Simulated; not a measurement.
Entries from a set of simulations; values are calculated unless marked as measured.

```
! title: Gap series from Pb(111) / 4.0 Å vacuum / Pb(111)
! method: plane-wave DFT, PBE, PAW files; density and current solved under bias between two reservoirs (Landauer), atoms on ideal sites; PAW set soft_1 (and 2 further levels or steps)
! program: unnamed code
! settings of one run: cutoff 420 eV, 6×6×1 k-mesh, Fermi-Dirac occupations, smearing width 0.1 eV, left face Pb(111), right face Pb(111), gap 4 A, plane to plane, PAW set soft 1
! cost: 2 runs, 9.9 min in all on 4 threads of Arm Neoverse V1, shared host (the runs of this entry)
! notes: The program’s warnings: xc potential rough in thin density. That is far under a work function; overlap of the surface potentials can’t be assumed to explain it, and resonant states of the two faces may carry the current. On every other k-point the current at 5.5 Å differs by up to 6.8 % (at 0.4 V), a sign, though no proof, that the mesh serves. Spin-orbit coupling is left out, which matters for Pb.
! I/V at 0.4 V, gap 4 Å: 0.6091 G0 per cell
! I/V at 0.4 V, gap 5.5 Å: 0.07740 G0 per cell
! decay constant β between the two widest gaps: 1.38 Å⁻¹
! apparent barrier ħ²β²/8m from the widest gaps: 1.80 eV
CELL_PARAMETERS angstrom
3.50074 0.00000 0.00000
-1.75037 3.03173 0.00000
0.00000 0.00000 69.45022
ATOMIC_POSITIONS crystal
Pb 0.00000 0.00000 0.10079
Pb 0.33333 0.66667 0.14195
Pb 0.66667 0.33333 0.18311
Pb 0.00000 0.00000 0.22426
Pb 0.33333 0.66667 0.26542
Pb 0.66667 0.33333 0.30658
Pb 0.00000 0.00000 0.34773
Pb 0.33333 0.66667 0.38889
Pb 0.66667 0.33333 0.43005
Pb 0.00000 0.00000 0.47120
Pb 0.66667 0.33333 0.52880
Pb 0.00000 0.00000 0.56995
Pb 0.33333 0.66667 0.61111
Pb 0.66667 0.33333 0.65227
Pb 0.00000 0.00000 0.69342
Pb 0.33333 0.66667 0.73458
Pb 0.66667 0.33333 0.77574
Pb 0.00000 0.00000 0.81689
Pb 0.33333 0.66667 0.85805
Pb 0.66667 0.33333 0.89921
```

[Logs are printed without paths, hosts, clocks, repeated set-up lines and the standing remarks that a program may print on its own settings, such as how far it seeks lower states.]

[Hosts, paths, dates, database ids (printed as entryN), source tags and the programs' standing remarks are cut or masked in the printed files.]
